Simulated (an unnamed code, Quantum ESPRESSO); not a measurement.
# 1T-CrSSe, 1 layer: simulated STM images, part 2 of 4

Aim: filled- and empty-state images of 1T-CrSSe, 1 layer in the Tersoff-Hamann picture.

Quantum ESPRESSO 7.5; plane-wave DFT, LDA, GBRV ultrasoft pseudopotentials; geometry and cross-check by the unnamed code with PAW datasets.

So far. Step 2 (Relaxation with the unnamed code): The relaxation lowers the energy by 9 meV an atom.

## 3. Self-consistent run

The faces differ, yet the run goes without a dipole correction: the window maps sit close to the surface, but its vacuum levels are no clean work functions.

Level of this step: plane-wave DFT, LDA, GBRV ultrasoft pseudopotentials (Quantum ESPRESSO 7.5).

scf.in reads:

```
&control
  prefix = 'scf'
  outdir = './out'
  pseudo_dir = './pseudo'
  calculation = 'scf'
  tprnfor = .true.
/
&system
  ibrav = 0
  nat = 3
  ntyp = 3
  ecutwfc = 40
  ecutrho = 200
  occupations = 'smearing'
  smearing = 'gaussian'
  degauss = 0.01
  nspin = 2
  starting_magnetization(2) = 0.5
/
&electrons
  conv_thr = 1e-07
  mixing_beta = 0.4
  electron_maxstep = 120
  mixing_mode = 'local-TF'
/
ATOMIC_SPECIES
  Se  78.9710  se_lda_v1.uspp.F.UPF
  Cr  51.9961  cr_lda_v1.5.uspp.F.UPF
  S   32.0600  s_lda_v1.4.uspp.F.UPF
CELL_PARAMETERS angstrom
  3.12499999998477 0.00000000000000 0.00000000000000
  -1.56249999999239 2.70632938681319 0.00000000000000
  0.00000000000000 0.00000000000000 19.14846134910000
ATOMIC_POSITIONS crystal
  Se  0.666666666667 0.333333333333 0.417425880158
  Cr  -0.000000000000 -0.000000000000 0.508153642351
  S   0.333333333333 0.666666666667 0.580381843991
K_POINTS automatic
  12 12 1 0 0 0
```

On the command line:

```bash
> OMP_NUM_THREADS=1 mpirun -n 4 pw.x -nk 4 -in scf.in > scf.out
```

The program printed:

```text
Program PWSCF v.7.5 starts
[citation notice left out]

     Parallel version (MPI & OpenMP), running on       4 processor cores
     Number of MPI processes:                 4
     Threads/MPI process:                     1

     MPI processes distributed on     1 nodes
[...]
Current dimensions of program PWSCF are:
     Max number of different atomic species (ntypx) = 10
     Max number of k-points (npk) =  40000
     Max angular momentum in pseudopotentials (lmaxx) =  4
     Message from routine setup:
     using ibrav=0 with symmetry is DISCOURAGED, use correct ibrav instead

     K-points division:     npool     =       4
     Subspace diagonalization in iterative solution of the eigenvalue problem:
     a serial algorithm will be used

     G-vector sticks info
     --------------------
     sticks:   dense  smooth     PW     G-vecs:    dense   smooth      PW
     Sum         475     379    121                52117    37315    6489

     Using Slab Decomposition

     bravais-lattice index     =            0
     lattice parameter (alat)  =       5.9054  a.u.
     unit-cell volume          =    1092.8515 (a.u.)^3
     number of atoms/cell      =            3
     number of atomic types    =            3
     number of electrons       =        26.00
     number of Kohn-Sham states=           17
     kinetic-energy cutoff     =      40.0000  Ry
     charge density cutoff     =     200.0000  Ry
     scf convergence threshold =      1.0E-07
     mixing beta               =       0.4000
     number of iterations used =            8  local-TF  mixing
     Exchange-correlation=  SLA  PZ   NOGX NOGC
                           (   1   1   0   0   0   0   0)

     celldm(1)=   5.905394  celldm(2)=   0.000000  celldm(3)=   0.000000
     celldm(4)=   0.000000  celldm(5)=   0.000000  celldm(6)=   0.000000

     crystal axes: (cart. coord. in units of alat)
               a(1) = (   1.000000   0.000000   0.000000 )
               a(2) = (  -0.500000   0.866025   0.000000 )
               a(3) = (   0.000000   0.000000   6.127508 )

     reciprocal axes: (cart. coord. in units 2 pi/alat)
               b(1) = (  1.000000  0.577350 -0.000000 )
               b(2) = (  0.000000  1.154701  0.000000 )
               b(3) = (  0.000000 -0.000000  0.163198 )

     PseudoPot. # 1 for Se read from file:
     ./pseudo/se_lda_v1.uspp.F.UPF
     Pseudo is Ultrasoft + core correction, Zval =  6.0
     Generated by new atomic code, or converted to UPF format
     Using radial grid of  877 points,  6 beta functions with:
                l(1) =   0
                l(2) =   0
                l(3) =   1
                l(4) =   1
                l(5) =   2
                l(6) =   2
     Q(r) pseudized with  8 coefficients,  rinner =    1.300   1.300   1.300
                                                       1.300   1.300

     PseudoPot. # 2 for Cr read from file:
     ./pseudo/cr_lda_v1.5.uspp.F.UPF
     Pseudo is Ultrasoft + core correction, Zval = 14.0
     Generated by new atomic code, or converted to UPF format
     Using radial grid of  857 points,  6 beta functions with:
                l(1) =   0
                l(2) =   0
                l(3) =   1
                l(4) =   1
                l(5) =   2
                l(6) =   2
     Q(r) pseudized with  8 coefficients,  rinner =    0.950   0.950   0.950
                                                       0.950   0.950

     PseudoPot. # 3 for S  read from file:
     ./pseudo/s_lda_v1.4.uspp.F.UPF
     Pseudo is Ultrasoft + core correction, Zval =  6.0
     Generated by new atomic code, or converted to UPF format
     Using radial grid of  907 points,  6 beta functions with:
                l(1) =   0
                l(2) =   0
                l(3) =   1
                l(4) =   1
                l(5) =   2
                l(6) =   2
     Q(r) pseudized with  8 coefficients,  rinner =    1.300   1.300   1.300
                                                       1.300   1.300

     atomic species   valence    mass     pseudopotential
     Se                6.00    78.97100     Se( 1.00)
     Cr               14.00    51.99610     Cr( 1.00)
     S                 6.00    32.06000     S ( 1.00)

     Starting magnetic structure
     atomic species   magnetization
     Se              0.000
     Cr              0.500
     S               0.000

      6 Sym. Ops. (no inversion) found

   Cartesian axes

     site n.     atom                  positions (alat units)
         1        Se     tau(   1) = (   0.5000000   0.2886751   2.5577803  )
         2        Cr     tau(   2) = (   0.0000000   0.0000000   3.1137153  )
         3        S      tau(   3) = (  -0.0000000   0.5773503   3.5562942  )

     number of k points=    19  Gaussian smearing, width (Ry)=  0.0100
                       cart. coord. in units 2pi/alat
        k(    1) = (   0.0000000   0.0000000   0.0000000), wk =   0.0069444
        k(    2) = (   0.0000000   0.0962250   0.0000000), wk =   0.0416667
        k(    3) = (   0.0000000   0.1924501   0.0000000), wk =   0.0416667
        k(    4) = (   0.0000000   0.2886751   0.0000000), wk =   0.0416667
        k(    5) = (   0.0000000   0.3849002   0.0000000), wk =   0.0416667
        k(    6) = (   0.0000000   0.4811252   0.0000000), wk =   0.0416667
        k(    7) = (   0.0000000  -0.5773503   0.0000000), wk =   0.0208333
        k(    8) = (   0.0833333   0.1443376   0.0000000), wk =   0.0416667
        k(    9) = (   0.0833333   0.2405626   0.0000000), wk =   0.0833333
        k(   10) = (   0.0833333   0.3367877   0.0000000), wk =   0.0833333
[...]
k(   19) = (   0.3333333   0.5773503   0.0000000), wk =   0.0138889

     Dense  grid:    52117 G-vectors     FFT dimensions: (  27,  27, 180)

     Smooth grid:    37315 G-vectors     FFT dimensions: (  24,  24, 150)

     Check: negative core charge=   -0.000002
     Generating pointlists ...
     new r_m :   0.3306 (alat units)  1.9524 (a.u.) for type    1
     new r_m :   0.3001 (alat units)  1.7721 (a.u.) for type    2
     new r_m :   0.3001 (alat units)  1.7721 (a.u.) for type    3

     Initial potential from superposition of free atoms

     starting charge      24.9999, renormalised to      26.0000

     negative rho (up, down):  2.628E-04 1.065E-04
     Starting wfcs are   18 randomized atomic wfcs

[...]
absolute magnetization    =     1.13 Bohr mag/cell

     iteration #  9     ecut=    40.00 Ry     beta= 0.40
[...]
negative rho (up, down):  2.196E-04 7.578E-04

[...]
total energy              =    -242.85919976 Ry
     estimated scf accuracy    <       0.00307303 Ry

     total magnetization       =     0.30 Bohr mag/cell
     absolute magnetization    =     0.58 Bohr mag/cell

     iteration # 10     ecut=    40.00 Ry     beta= 0.40
[...]
negative rho (up, down):  9.389E-04 8.518E-04

[...]
total energy              =    -242.85991251 Ry
     estimated scf accuracy    <       0.00253286 Ry

     total magnetization       =     0.13 Bohr mag/cell
     absolute magnetization    =     0.29 Bohr mag/cell

     iteration # 11     ecut=    40.00 Ry     beta= 0.40
[...]
negative rho (up, down):  7.714E-04 7.347E-04

[...]
total energy              =    -242.86097938 Ry
     estimated scf accuracy    <       0.00033978 Ry

     total magnetization       =     0.02 Bohr mag/cell
     absolute magnetization    =     0.09 Bohr mag/cell

     iteration # 12     ecut=    40.00 Ry     beta= 0.40
[...]
negative rho (up, down):  8.026E-04 5.544E-04

[...]
total energy              =    -242.86049442 Ry
     estimated scf accuracy    <       0.00025006 Ry

     total magnetization       =     0.02 Bohr mag/cell
     absolute magnetization    =     0.09 Bohr mag/cell

     iteration # 13     ecut=    40.00 Ry     beta= 0.40
[...]
negative rho (up, down):  5.175E-04 4.013E-04

[...]
total energy              =    -242.86109791 Ry
     estimated scf accuracy    <       0.00041972 Ry

     total magnetization       =    -0.06 Bohr mag/cell
     absolute magnetization    =     0.10 Bohr mag/cell

     iteration # 14     ecut=    40.00 Ry     beta= 0.40
[...]
negative rho (up, down):  6.181E-04 4.413E-04

[...]
total energy              =    -242.86109035 Ry
     estimated scf accuracy    <       0.00007527 Ry

     total magnetization       =    -0.02 Bohr mag/cell
     absolute magnetization    =     0.06 Bohr mag/cell

     iteration # 15     ecut=    40.00 Ry     beta= 0.40
[...]
negative rho (up, down):  4.143E-04 3.145E-04

[...]
total energy              =    -242.86115799 Ry
     estimated scf accuracy    <       0.00011540 Ry

     total magnetization       =    -0.04 Bohr mag/cell
     absolute magnetization    =     0.09 Bohr mag/cell

     iteration # 16     ecut=    40.00 Ry     beta= 0.40
[...]
negative rho (up, down):  3.142E-04 3.095E-04

[...]
total energy              =    -242.86117204 Ry
     estimated scf accuracy    <       0.00004982 Ry

     total magnetization       =    -0.03 Bohr mag/cell
     absolute magnetization    =     0.06 Bohr mag/cell

     iteration # 17     ecut=    40.00 Ry     beta= 0.40
[...]
negative rho (up, down):  3.264E-04 3.471E-04

[...]
total energy              =    -242.86119902 Ry
     estimated scf accuracy    <       0.00000678 Ry

     total magnetization       =    -0.01 Bohr mag/cell
     absolute magnetization    =     0.02 Bohr mag/cell

     iteration # 18     ecut=    40.00 Ry     beta= 0.40
[...]
negative rho (up, down):  3.963E-04 3.969E-04

[...]
total energy              =    -242.86121223 Ry
     estimated scf accuracy    <       0.00000192 Ry

     total magnetization       =     0.00 Bohr mag/cell
     absolute magnetization    =     0.01 Bohr mag/cell

     iteration # 19     ecut=    40.00 Ry     beta= 0.40
[...]
negative rho (up, down):  4.239E-04 4.243E-04

[...]
total energy              =    -242.86121341 Ry
     estimated scf accuracy    <       0.00000041 Ry

     total magnetization       =     0.00 Bohr mag/cell
     absolute magnetization    =     0.00 Bohr mag/cell

     iteration # 20     ecut=    40.00 Ry     beta= 0.40
[...]
negative rho (up, down):  4.095E-04 4.101E-04

[...]
total energy              =    -242.86121374 Ry
     estimated scf accuracy    <       0.00000020 Ry

     total magnetization       =    -0.00 Bohr mag/cell
     absolute magnetization    =     0.00 Bohr mag/cell

     iteration # 21     ecut=    40.00 Ry     beta= 0.40
[...]
negative rho (up, down):  4.140E-04 4.145E-04

     Magnetic moment per site  (integrated on atomic sphere of radius R)
     atom   1 (R=0.331)  charge=  3.7096  magn= -0.0000
     atom   2 (R=0.300)  charge= 11.6966  magn=  0.0002
     atom   3 (R=0.300)  charge=  3.7291  magn= -0.0000

[...]
End of self-consistent calculation

 ------ SPIN UP ------------

          k = 0.0000 0.0000 0.0000 (  4591 PWs)   bands (ev):

   -71.8378 -43.5278 -43.5278 -43.5054 -15.6217 -14.4104  -6.3772  -3.3798
    -3.1890  -3.1890  -1.0793  -1.0793  -0.8707   0.7416   0.7416   2.7217
     2.7217

          k = 0.0000 0.0962 0.0000 (  4619 PWs)   bands (ev):

   -71.8371 -43.5347 -43.5294 -43.5041 -15.5103 -14.3333  -6.2549  -3.8073
    -3.1674  -2.8628  -1.3323  -1.1964  -0.9142   0.4375   0.7637   2.2183
     2.6045

          k = 0.0000 0.1925 0.0000 (  4614 PWs)   bands (ev):

   -71.8351 -43.5538 -43.5340 -43.5007 -15.1855 -14.1119  -5.9028  -4.3744
    -3.1360  -2.7008  -2.2706  -1.4183  -1.0042   0.0510   0.7134   1.5039
     2.3934

          k = 0.0000 0.2887 0.0000 (  4650 PWs)   bands (ev):

   -71.8325 -43.5796 -43.5402 -43.4961 -14.6804 -13.7789  -5.3972  -4.9557
    -3.8718  -3.1720  -2.6200  -1.5373  -1.2449  -0.1193   0.4894   1.3936
     2.2698

          k = 0.0000 0.3849 0.0000 (  4658 PWs)   bands (ev):

   -71.8298 -43.6054 -43.5463 -43.4915 -14.0697 -13.3982  -5.7452  -5.2184
    -4.6657  -3.2937  -2.9811  -1.5051  -1.4897   0.0149   0.1996   1.7074
     2.2251

          k = 0.0000 0.4811 0.0000 (  4672 PWs)   bands (ev):

   -71.8279 -43.6242 -43.5509 -43.4881 -13.5126 -13.0738  -6.6589  -5.8364
    -4.2485  -3.4179  -3.2271  -1.6344  -1.3798  -0.0182   0.2209   2.0388
     2.2052

[...]
the Fermi energy is    -0.3787 ev

!    total energy              =    -242.86121379 Ry
     estimated scf accuracy    <       0.00000006 Ry
     smearing contrib. (-TS)   =      -0.00081172 Ry
     internal energy E=F+TS    =    -242.86040207 Ry

     The total energy is F=E-TS. E is the sum of the following terms:
     one-electron contribution =   -1146.27093133 Ry
     hartree contribution      =     573.91008729 Ry
     xc contribution           =     -59.82947284 Ry
     ewald contribution        =     389.32991480 Ry

     total magnetization       =     0.00 Bohr mag/cell
     absolute magnetization    =     0.00 Bohr mag/cell

     convergence has been achieved in  21 iterations

     negative rho (up, down):  4.140E-04 4.145E-04

     Forces acting on atoms (cartesian axes, Ry/au):

     atom    1 type  1   force =     0.00000000    0.00000000    0.04669391
     atom    2 type  2   force =     0.00000000    0.00000000   -0.02734238
     atom    3 type  3   force =     0.00000000    0.00000000   -0.01935153

     Total force =     0.057467     Total SCF correction =     0.000602

[...]
=------------------------------------------------------------------------------=
   JOB DONE.
=------------------------------------------------------------------------------=
```

Read from the output:

```
free energy             : -3304.2951 eV
energy at zero smearing : -3304.2896 eV
Fermi energy            : -0.3787 eV
```

## 4. Electrostatic potential

The electrostatic potential (plot_num = 11) is written and averaged over planes.

pot.in reads:

```
&inputpp
  prefix = 'scf'
  outdir = './out'
  filplot = 'pot.dat'
  plot_num = 11
/
```

On the command line:

```bash
> OMP_NUM_THREADS=1 mpirun -n 4 pp.x -in pot.in > pot.out
```

The program printed:

```text
[banner, memory and clock lines left out]
Program POST-PROC v.7.5 starts

          URL

     ./out/scf.save/

     IMPORTANT: XC functional enforced from input :
     Exchange-correlation= PZ
                           (   1   1   0   0   0   0   0)
     Any further DFT definition will be discarded
     Please, verify this is what you really want

     Check: negative core charge=   -0.000002

     negative rho (up, down):  4.140E-04 4.145E-04

     Calling punch_plot, plot_num =  11
     Writing data to file  pot.dat
     Message from routine chdens:
     namelist plot not found or invalid, exiting
```

This step gave:

```
slope of the potential above                                          : -0.05015 eV/Å
upper vacuum line continued to the top atoms, over the Fermi level    : 5.600 eV
slope of the potential below                                          : -0.05020 eV/Å
lower vacuum line continued to the bottom atoms, over the Fermi level : 4.795 eV
```

Electrostatic potential energy of an electron; zero at the Fermi level. The potential energy, planar mean by z:

z (Å), potential energy, planar mean (eV) and a bar from the least value:
```
      0.0        5.2 ##############################
      0.5        5.2 ##############################
      1.0        5.1 ##############################
      1.5        5.1 ##############################
      2.0        5.1 ##############################
      2.5        5.1 ##############################
      3.0        5.0 ##############################
      3.5        5.0 #############################
      4.0        5.0 #############################
      4.5        5.0 #############################
      5.0        4.9 #############################
      5.5        4.9 #############################
      6.0        4.7 #############################
      6.5        4.2 ############################
      7.0        1.7 #########################
      7.5       -8.5 #############
      8.0      -19.2 
      8.5       -9.1 ############
      9.0       -4.1 ##################
      9.5      -13.0 ########
     10.0      -12.7 ########
     10.5       -7.1 ###############
     11.0      -14.3 ######
     11.5       -8.1 ##############
     12.0        2.2 ##########################
     12.5        4.8 #############################
     13.0        5.4 ##############################
     13.5        5.4 ##############################
     14.0        5.4 ##############################
     14.5        5.4 ##############################
     15.0        5.4 ##############################
     15.5        5.4 ##############################
     16.0        5.4 ##############################
     16.5        5.3 ##############################
     17.0        5.3 ##############################
     17.5        5.3 ##############################
     18.0        5.3 ##############################
     18.5        5.2 ##############################
     19.0        5.2 ##############################
```

The vacuum slopes by 50 meV/Å, alike on both sides: the field of the images of an uncorrected polar slab, so these levels are no clean work functions.

(Part 2 of 4 ends here.)

[Logs are printed without paths, hosts, clocks, repeated set-up lines and the standing remarks that a program may print on its own settings, such as how far it seeks lower states.]

[Hosts, paths, dates, database ids (printed as entryN), source tags and the programs' standing remarks are cut or masked in the printed files.]

[Maps of the electrostatic potential energy from the unnamed code leave out the sawtooth potential of an applied field or a dipole correction, so their vacuum need not be flat; planar profiles and work functions include it.]
